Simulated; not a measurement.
Entries from a set of simulations; values are calculated unless marked as measured.

**Lattice dynamics of RbLiPdC2 (built on the sites of a database entry of Rb2PdC2)**

It takes space group P3m1 (No. 156, trigonal). The conventional cell has a = 5.119 Å, b = 5.119 Å, c = 5.284 Å, α = 90.00°, β = 90.00°, γ = 120.00°. Nearest to Rb lie 6 C at 2.97 to 3.13 Å. Nearest to Li lie 3 Pd at 2.99 Å. Nearest to Pd lie 2 C at 1.99 to 2.02 Å and 3 Li at 2.99 Å. Nearest to C lie 1 C at 1.27 Å and 1 Pd at 2.02 Å and 3 Rb at 2.97 Å. Nearest to C lie 1 C at 1.27 Å and 1 Pd at 1.99 Å and 3 Rb at 3.13 Å. Farther neighbours are not listed.

```xyz
5
Lattice="5.1190 0.0000 0.0000 -2.5595 4.4332 0.0000 0.0000 0.0000 5.2841" Properties=species:S:1:pos:R:3 pbc="T T T"
Rb    0.0000    2.9555    1.8974
Li    2.5595    1.4777    4.4780
Pd    0.0000    0.0000   -0.3714
C     0.0000    0.0000    1.6464
C     0.0000    0.0000    2.9177
```

```yaml
method: DFT RPBE, scalar-relativistic, plane waves, PAW
program: unnamed code
settings_of_one_run: cutoff 420 eV, 6×6×4 k-mesh, 3×3×2 q-mesh, fixed occupations
cost: 2 runs, 12 min in all on 8 threads of Intel Xeon Platinum 8488C (Sapphire Rapids), shared host (the runs of this entry)
notes: The structure was built from a prototype and need not be the compound’s stable phase. The program’s warnings: phonon interpolation lacks quadrupole term and vibrations at or below zero. The program warns that the interpolation holds no quadrupole term, so branches close to Γ can be off in this crystal. The starting cell was built on a prototype and not taken from a measurement, so the phase need not exist. With the macroscopic field of the longitudinal modes the top of the zone-centre spectrum lies at 1819 cm⁻¹, against 1818 cm⁻¹ without it. Averaged over orientations, the strongest Raman line at 532 nm and 300 K is at 1818 cm⁻¹, among the modes without the field; their longitudinal partners can be Raman active too. The tensors are the static, non-resonant ones, while 532 nm light (2.33 eV) lies above the computed gap. With the field response the log warns that the k mesh is coarse for the force constants too, so the frequencies may not be converged. In at least one run the field response is not settled by the k meshes in reach, so its dielectric tensor, Born charges and longitudinal modes are rough. The program warns that the Raman tensors are not converged in the k mesh, so the intensities are rough. These are harmonic frequencies at zero temperature: anharmonic shifts, linewidths and thermal expansion are left out.
space_group_within_0p01_a: P3m1
volume_per_atom: 24.0 Å³
gap_on_the_k_mesh: 0.933 eV
highest_optical_mode_at_the_zone_centre_no_lo_to_term: 1818 cm⁻¹
top_of_the_zone_centre_spectrum_with_the_field: 1819 cm⁻¹
lowest_optical_zone_centre_mode: 23.4 cm⁻¹
mean_high_frequency_dielectric_constant: 6.45
mean_static_dielectric_constant: 43.8
largest_born_charge_third_of_the_trace: -1.54 e
lowest_mode_on_the_q_mesh_acoustic_modes_at_gamma_apart: -88.5 cm⁻¹
highest_frequency_on_the_path_or_at_a_solved_wavevector: 1819 cm⁻¹
imaginary_modes_on_the_3x3x2_q_mesh: yes
```

Modes are clearly imaginary (beyond 10i cm⁻¹) at 4 of the 6 irreducible wavevectors, most at q = (0.333, 0.333, -0.5) (88.5i cm⁻¹), so this structure is not a minimum of the energy. Without the field, the optical modes at Γ span 23 to 1818 cm⁻¹.

[Logs are printed without paths, hosts, clocks, repeated set-up lines and the standing remarks that a program may print on its own settings, such as how far it seeks lower states.]

[Hosts, paths, dates, database ids (printed as entryN), source tags and the programs' standing remarks are cut or masked in the printed files.]
